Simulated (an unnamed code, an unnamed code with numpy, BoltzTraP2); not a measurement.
# Strain and the band edges of KLuO2 (invented, CuAu-ordered zincblende type)

Aim: how do the band edges of KLuO2 (invented, CuAu-ordered zincblende type) move and split under small strains? The cell was relaxed beforehand at this level; its volume lies 29.4 % under that of the starting entry.

Calculated with the unnamed code; DFT LDA, scalar-relativistic, plane waves, PAW.

Most raw output is cut from this account.

## 1. The structure

It takes space group P-4m2 (No. 115, tetragonal). The conventional cell has a = 3.486 Å, b = 3.486 Å, c = 6.002 Å, α = 90.00°, β = 90.00°, γ = 90.00°. Nearest to K lie 4 O at 2.56 Å. Nearest to Lu lie 4 O at 2.07 Å. O has 2 Lu at 2.07 Å and 2 K at 2.56 Å nearest. Farther neighbours and most contacts between anions are not listed.

## 2. Tighter thresholds

The runs that follow take small differences, which need a base closer to rest than an ordinary relaxation gives.

input.yaml

```yaml
crystal:
  lattice:
    - [3.4857431978, 0.0, 0.0]
    - [0.0, 3.4857431978, 0.0]
    - [0.0, 0.0, 6.0019001934]
  atoms:
    - { symbol: K, position: [0.0, 0.0, 0.0] }
    - { symbol: Lu, position: [0.5, 0.5, 0.5] }
    - { symbol: O, position: [0.0, 0.5, 0.3124641532] }
    - { symbol: O, position: [0.5, 0.0, 0.6875358468] }
kpoints:
  mp_grid: { grid: [8, 8, 4] }
hamiltonian:
  xc: lda
scf:
  occupations: { method: fixed }
output:
  forces: true
  stress: true
  eigenvalues: true
relax:
  adjacent_minimum: "off"
  f_tol: 0.001
  max_steps: 60
  cell: { stress_tol: 0.01 }
```

On the command line:

```bash
$ dft run input.yaml --threads 2 --pin off --max-ram 5120MiB --backend cpu --events-out ev --progress --plain --runs-dir out
```

The job ended after 19 s (2 threads of AMD EPYC 9R45, shared host; peak memory 0.43 GiB).

Little changed from the start: no atom moved by 0.005 Å and no cell edge by 0.1 %.

Numbers from this step:

```yaml
free_energy: -17105.2496 eV
pressure: 8.33e-4 GPa
energy_per_atom: -4276.3124 eV
volume_per_atom: 18.24 Å³
vbm_k: -0.5, -0.5, 0
cbm_k: 0, 0, 0
gap_on_the_ground_state_mesh: 2.775 eV
direct_gap_on_the_ground_state_mesh: 2.781 eV
```

## 3. Effective masses

Central differences along 13 directions give the curvature at each extremum. Two step lengths are used, which the caption names.

input.yaml

```yaml
crystal:
  lattice:
    - [3.4861215054, 0.0, 0.0]
    - [0.0, 3.4861215054, 0.0]
    - [0.0, 0.0, 6.0018474512]
  atoms:
    - { symbol: K, position: [0.0, 0.0, 0.0] }
    - { symbol: Lu, position: [0.5, 0.5, 0.5] }
    - { symbol: O, position: [0.0, 0.5, 0.3125161673] }
    - { symbol: O, position: [0.5, 0.0, 0.6874838327] }
kpoints:
  mp_grid: { grid: [8, 8, 4] }
hamiltonian:
  xc: lda
scf:
  occupations: { method: gaussian, width: 0.01 }
  n_extra_bands: 10
output:
  eigenvalues: true
  eigenstates:
    kpoints:
      - [0.0, 0.0, 0.0]
      - [0.004438668, 0.0, 0.0]
      - [0.0, 0.004438668, 0.0]
      - [0.0, 0.0, 0.00764179]
      - [0.003138612, 0.003138612, 0.0]
      - [0.003138612, -0.003138612, 0.0]
      - [0.003138612, 0.0, 0.005403561]
      - [0.003138612, 0.0, -0.005403561]
      [... 151 more points cut here ...]
checkpoint:
  read: start.run
  write: ck
  compress: false
  write_wavefunctions: false
  write_every: 100000
```

It took 12 s on 2 threads; peak memory 0.5 GiB; 18 s of CPU time.

Numbers from this step:

| Item | Value |
| --- | --- |
| gap | 2.775 eV |
| least direct gap at the extrema | 2.781 eV |

Principal masses from central differences at 0.008 and 0.03 1/Å; none where several bands meet, where no mass tensor could be fitted or where the gap at the point is too small for a parabola. Band extrema:

```csv
band,point,k1,k2,k3,valleys in the zone,degeneracy,E - E_VBM (eV),direct gap there (eV),m1 (m_e),m2 (m_e),m3 (m_e),DOS mass of one valley (m_e),conductivity mass (m_e),non-parabolicity (1/eV)
conduction,Γ,0,0,0,1,1,2.775,2.781,0.427,0.427,0.525,0.457,0.455,-
valence,M,-0.5,-0.5,0,1,1,0,4.748,1.36,5.68,5.68,3.53,2.76,-
valence,Γ,0,0,0,1,2,-0.006,2.781,-,-,-,-,-,-
```

The refined gap is 2.775 eV, within a few meV of the value on the ground-state mesh. Spin–orbit coupling is left out, and with these heavy atoms it can move the edges and change the masses.

## 4. Strained cell: uniform, +0.5 %

Uniform scaling of the cell gives the volume potentials and the stiffness against it.

The cell differs from the one that the last finished run ended in (a 3.486 → 3.504 Å, b 3.486 → 3.504 Å, c 6.002 → 6.032 Å).

input.yaml

```yaml
crystal:
  lattice:
    - [3.5035521129, 0.0, 0.0]
    - [0.0, 3.5035521129, 0.0]
    - [0.0, 0.0, 6.0318566885]
  atoms:
    - { symbol: K, position: [0.0, 0.0, 0.0] }
    - { symbol: Lu, position: [0.5, 0.5, 0.5] }
    - { symbol: O, position: [0.0, 0.5, 0.3125161673] }
    - { symbol: O, position: [0.5, 0.0, 0.6874838327] }
kpoints:
  mp_grid: { grid: [6, 6, 4] }
hamiltonian:
  xc: lda
scf:
  occupations: { method: gaussian, width: 0.01 }
  n_extra_bands: 7
output:
  forces: true
  stress: true
  eigenvalues: true
  eigenstates: { kpoints: [[0.0, 0.0, 0.0], [0.5, 0.5, 0.0]] }
  write_potential: true
  volumetric_format: npy
relax:
  adjacent_minimum: "off"
  f_tol: 0.002
  max_steps: 30
```

It took 11 s on 2 threads; peak memory 0.4 GiB.

The steps of the relaxation:

```csv
step,energy less that of the first step (eV),largest force component (eV/Å)
1,0.0000,0.1236
2,-0.0010,0.0204
3,-0.0011,0.0000
4,-0.0011,0.0000
```

The run keeps the 8 symmetry operations that it works with, so distortions that break them were not tested.

The relaxed structure:

```xyz
4
Lattice="3.5036 0.0000 0.0000 0.0000 3.5036 0.0000 0.0000 0.0000 6.0319" Properties=species:S:1:pos:R:3 pbc="T T T"
K     0.0000    0.0000    0.0000
Lu    1.7518    1.7518    3.0159
O     0.0000    1.7518    1.8936
O     1.7518    0.0000    4.1382
```

A gap read on the k-mesh alone can miss the band edges.

From the run's Fermi level; bands 1 to 23 are filled. Levels at the listed points:

```csv
k1,k2,k3,band 21 (eV),band 22 (eV),band 23 (eV),band 24 (eV),band 25 (eV),band 26 (eV)
0,0,0,-2.369,-1.365,-1.365,1.364,3.885,4.907
0.5,0.5,0,-1.559,-1.559,-1.364,3.37,3.37,3.881
```

The pressure is -1.00 GPa.

## 5. Strained cell: uniform, -0.5 %

The same strain reversed: the difference of the two runs gives the linear term.

The cell differs from the one that the last finished run ended in (a 3.504 → 3.469 Å, b 3.504 → 3.469 Å, c 6.032 → 5.972 Å).

input.yaml: that of step 4 with these lines changed.

```diff
@@ -2,5 +2,5 @@
   lattice:
-    - [3.5035521129, 0.0, 0.0]
-    - [0.0, 3.5035521129, 0.0]
-    - [0.0, 0.0, 6.0318566885]
+    - [3.4686908978, 0.0, 0.0]
+    - [0.0, 3.4686908978, 0.0]
+    - [0.0, 0.0, 5.971838214]
   atoms:
```

Elapsed: 10 s, on 2 threads; peak memory 0.4 GiB.

The steps of the relaxation:

```csv
step,energy less that of the first step (eV),largest force component (eV/Å)
1,0.0000,0.1291
2,-0.0011,0.0175
3,-0.0011,0.0001
4,-0.0011,0.0001
```

Forces are held to the 8 operations that the run works with; a distortion that breaks them can't arise in this run.

Final coordinates:

```xyz
4
Lattice="3.4687 0.0000 0.0000 0.0000 3.4687 0.0000 0.0000 0.0000 5.9718" Properties=species:S:1:pos:R:3 pbc="T T T"
K     0.0000    0.0000    0.0000
Lu    1.7343    1.7343    2.9859
O     0.0000    1.7343    1.8579
O     1.7343    0.0000    4.1139
```

From the run's Fermi level; bands 1 to 23 are filled. Levels at the listed points:

```csv
k1,k2,k3,band 21 (eV),band 22 (eV),band 23 (eV),band 24 (eV),band 25 (eV),band 26 (eV)
0,0,0,-2.397,-1.422,-1.422,1.411,3.833,4.901
0.5,0.5,0,-1.613,-1.613,-1.411,3.35,3.35,3.945
```

The pressure is 1.07 GPa.

## 6. Strained cell: along x, +0.5 %

A stretch along x gives the potentials and stresses for that axis.

The cell differs from the one that the last finished run ended in (a 3.469 → 3.504 Å, b 3.469 → 3.486 Å, c 5.972 → 6.002 Å).

input.yaml: that of step 5 with these lines changed.

```diff
@@ -2,5 +2,5 @@
   lattice:
-    - [3.4686908978, 0.0, 0.0]
-    - [0.0, 3.4686908978, 0.0]
-    - [0.0, 0.0, 5.971838214]
+    - [3.5035521129, 0.0, 0.0]
+    - [0.0, 3.4861215054, 0.0]
+    - [0.0, 0.0, 6.0018474512]
   atoms:
```

The job ended after 15 s (2 threads; peak memory 0.43 GiB).

Relaxation path:

```csv
step,energy less that of the first step (eV),largest force component (eV/Å)
1,0.0000,0.0906
2,-0.0003,0.0137
3,-0.0003,0.0099
4,-0.0003,0.0001
```

Forces are held to the 4 operations that the run works with; a distortion that breaks them can't arise in this run.

The relaxed structure:

```xyz
4
Lattice="3.5036 0.0000 0.0000 0.0000 3.4861 0.0000 0.0000 0.0000 6.0018" Properties=species:S:1:pos:R:3 pbc="T T T"
K     0.0000    0.0000   -0.0022
Lu    1.7518    1.7431    2.9987
O     0.0000    1.7431    1.8810
O     1.7518    0.0000    4.1254
```

From the run's Fermi level; bands 1 to 23 are filled. Levels at the listed points:

```csv
k1,k2,k3,band 21 (eV),band 22 (eV),band 23 (eV),band 24 (eV),band 25 (eV),band 26 (eV)
0,0,0,-2.378,-1.402,-1.376,1.376,3.869,4.915
0.5,0.5,0,-1.584,-1.569,-1.379,3.346,3.369,3.897
```

## 7. Strained cell: along x, -0.5 %

The cell differs from the one that the last finished run ended in (a 3.504 → 3.469 Å).

input.yaml: that of step 6 with these lines changed.

```diff
@@ -2,3 +2,3 @@
   lattice:
-    - [3.5035521129, 0.0, 0.0]
+    - [3.4686908978, 0.0, 0.0]
     - [0.0, 3.4861215054, 0.0]
```

Elapsed: 20 s, on 2 threads; peak memory 0.43 GiB.

Relaxation path:

```csv
step,energy less that of the first step (eV),largest force component (eV/Å)
1,0.0000,0.0946
2,-0.0003,0.0139
3,-0.0004,0.0083
4,-0.0004,0.0058
5,-0.0004,0.0001
```

Forces are held to the 4 operations that the run works with; a distortion that breaks them can't arise in this run.

The relaxed structure:

```xyz
4
Lattice="3.4687 0.0000 0.0000 0.0000 3.4861 0.0000 0.0000 0.0000 6.0018" Properties=species:S:1:pos:R:3 pbc="T T T"
K     0.0000    0.0000    0.0022
Lu    1.7343    1.7431    3.0032
O     0.0000    1.7431    1.8704
O     1.7343    0.0000    4.1269
```

From the run's Fermi level; bands 1 to 23 are filled. Levels at the listed points:

```csv
k1,k2,k3,band 21 (eV),band 22 (eV),band 23 (eV),band 24 (eV),band 25 (eV),band 26 (eV)
0,0,0,-2.385,-1.418,-1.392,1.392,3.843,4.888
0.5,0.5,0,-1.61,-1.594,-1.403,3.345,3.367,3.922
```

## 8. Strained cell: along z, +0.5 %

A stretch along z gives the potentials and stresses for that axis.

The cell differs from the one that the last finished run ended in (a 3.469 → 3.486 Å, c 6.002 → 6.032 Å).

input.yaml: that of step 7 with these lines changed.

```diff
@@ -2,5 +2,5 @@
   lattice:
-    - [3.4686908978, 0.0, 0.0]
+    - [3.4861215054, 0.0, 0.0]
     - [0.0, 3.4861215054, 0.0]
-    - [0.0, 0.0, 6.0018474512]
+    - [0.0, 0.0, 6.0318566885]
   atoms:
```

The job ended after 9.6 s (2 threads; peak memory 0.4 GiB; 11 s of CPU time).

From the run's Fermi level; bands 1 to 23 are filled. Levels at the listed points:

```csv
k1,k2,k3,band 21 (eV),band 22 (eV),band 23 (eV),band 24 (eV),band 25 (eV),band 26 (eV)
0,0,0,-2.376,-1.38,-1.38,1.38,3.861,4.883
0.5,0.5,0,-1.584,-1.584,-1.388,3.369,3.369,3.907
```

## 9. Strained cell: along z, -0.5 %

The cell differs from the one that the last finished run ended in (c 6.032 → 5.972 Å).

input.yaml: that of step 8 with these lines changed.

```diff
@@ -4,3 +4,3 @@
     - [0.0, 3.4861215054, 0.0]
-    - [0.0, 0.0, 6.0318566885]
+    - [0.0, 0.0, 5.971838214]
   atoms:
```

Wall time 8.1 s (2 threads); peak memory 0.4 GiB; 11 s of CPU time.

From the run's Fermi level; bands 1 to 23 are filled. Levels at the listed points:

```csv
k1,k2,k3,band 21 (eV),band 22 (eV),band 23 (eV),band 24 (eV),band 25 (eV),band 26 (eV)
0,0,0,-2.393,-1.411,-1.411,1.391,3.854,4.923
0.5,0.5,0,-1.591,-1.591,-1.391,3.348,3.348,3.915
```

## 10. Deformation potentials

Levels of different cells share no zero. Differences between bands need none; single edges are taken against the potential at the nuclei and a deep semicore band.

This step: DFT LDA, scalar-relativistic, plane waves, PAW (unnamed code with numpy post-processing).

This step gave:

```yaml
modulus_for_uniform_scaling_voigt: 69.1 GPa
conduction_volume_potential: -1.569 eV, from the deepest semicore band
valence_volume_potential: 1.577 eV, from the deepest semicore band
longitudinal_constants: 120.9, 120.9, 114.7 GPa, along x, y and z of the run's Cartesian frame, ions relaxed
effective_acoustic_potentials: 1.62, 1.83 eV, electrons and holes, as the scattering model takes them: the volume part, with a shear part where a uniaxial potential or b and d were obtained; below cubic symmetry the r.m.s. over the strain directions that were run, each counted once
bulk_modulus: 68.7 GPa
volume_deformation_potential_of_the_gap: -3.145 eV, dE_gap/dlnV
pressure_coefficient_of_the_gap: 48.7 meV/GPa
```

Central differences at +-0.005; hydro per unit volume strain; mean over a degenerate set; potential at the nuclei: smooth potential under a Gaussian of 0.2 Å, mean over atoms; neither reference gives absolute potentials. Deformation, by row:

```csv
strain,band,point,kx (Å⁻¹),ky (Å⁻¹),kz (Å⁻¹),"dE/d(strain), from the electrostatic potential at the nuclei (eV)",the same from the deepest semicore band (eV),lowest branch less the mean (eV),highest branch less the mean (eV)
hydro,conduction,Γ,0,0,0,-1.735,-1.569,-,-
hydro,valence,M,-0.901,-0.901,0,1.41,1.577,-,-
xx,conduction,Γ,0,0,0,-2.379,-1.478,-,-
xx,valence,M,-0.901,-0.901,0,1.657,2.559,-,-
zz,conduction,Γ,0,0,0,-0.44,-1.745,-,-
zz,valence,M,-0.901,-0.901,0,0.888,-0.416,-,-
```

One per cent more volume, by uniform scaling, moves the gap of 2.78 eV by -31 meV.

## 11. Results

| Item | Value |
| --- | --- |
| modulus for uniform scaling (Voigt) | 69.1 GPa |
| conduction volume potential | -1.569 eV, from the deepest semicore band |
| valence volume potential | 1.577 eV, from the deepest semicore band |
| longitudinal constants | 120.9, 120.9, 114.7 GPa, along x, y and z of the run's Cartesian frame, ions relaxed |
| effective acoustic potentials | 1.62, 1.83 eV, electrons and holes, as the scattering model takes them: the volume part, with a shear part where a uniaxial potential or b and d were obtained; below cubic symmetry the r.m.s. over the strain directions that were run, each counted once |
| bulk modulus | 68.7 GPa |
| volume deformation potential of the gap | -3.145 eV, dE_gap/dlnV |
| pressure coefficient of the gap | 48.7 meV/GPa |

The gap changes by -3.15 eV per unit of uniform volume strain, and by 49 meV per GPa of hydrostatic pressure. Uniform shrinking of the cell opens the gap. Differences between bands need no reference. Shifts of a single edge depend on the reference, and neither one used here is absolute. Spin–orbit coupling is left out, which can shift and split bands of the heavier elements. The structure was built on a prototype and is not known to exist; its stability against other structures was not tested. Heavy hole masses rest on level differences of a few meV, which the changing plane-wave count disturbs at this cutoff; they can be off by a quarter. Below cubic symmetry pressure strains the axes unequally, so the pressure coefficient is built from the potentials along the axes and differs from −a/B.

[Launcher and loader lines and one remark on files are left out of these logs.]

[Logs are printed without paths, hosts, clocks, repeated set-up lines and the standing remarks that a program may print on its own settings, such as how far it seeks lower states.]

[Hosts, paths, dates, database ids (printed as entryN), source tags and the programs' standing remarks are cut or masked in the printed files.]
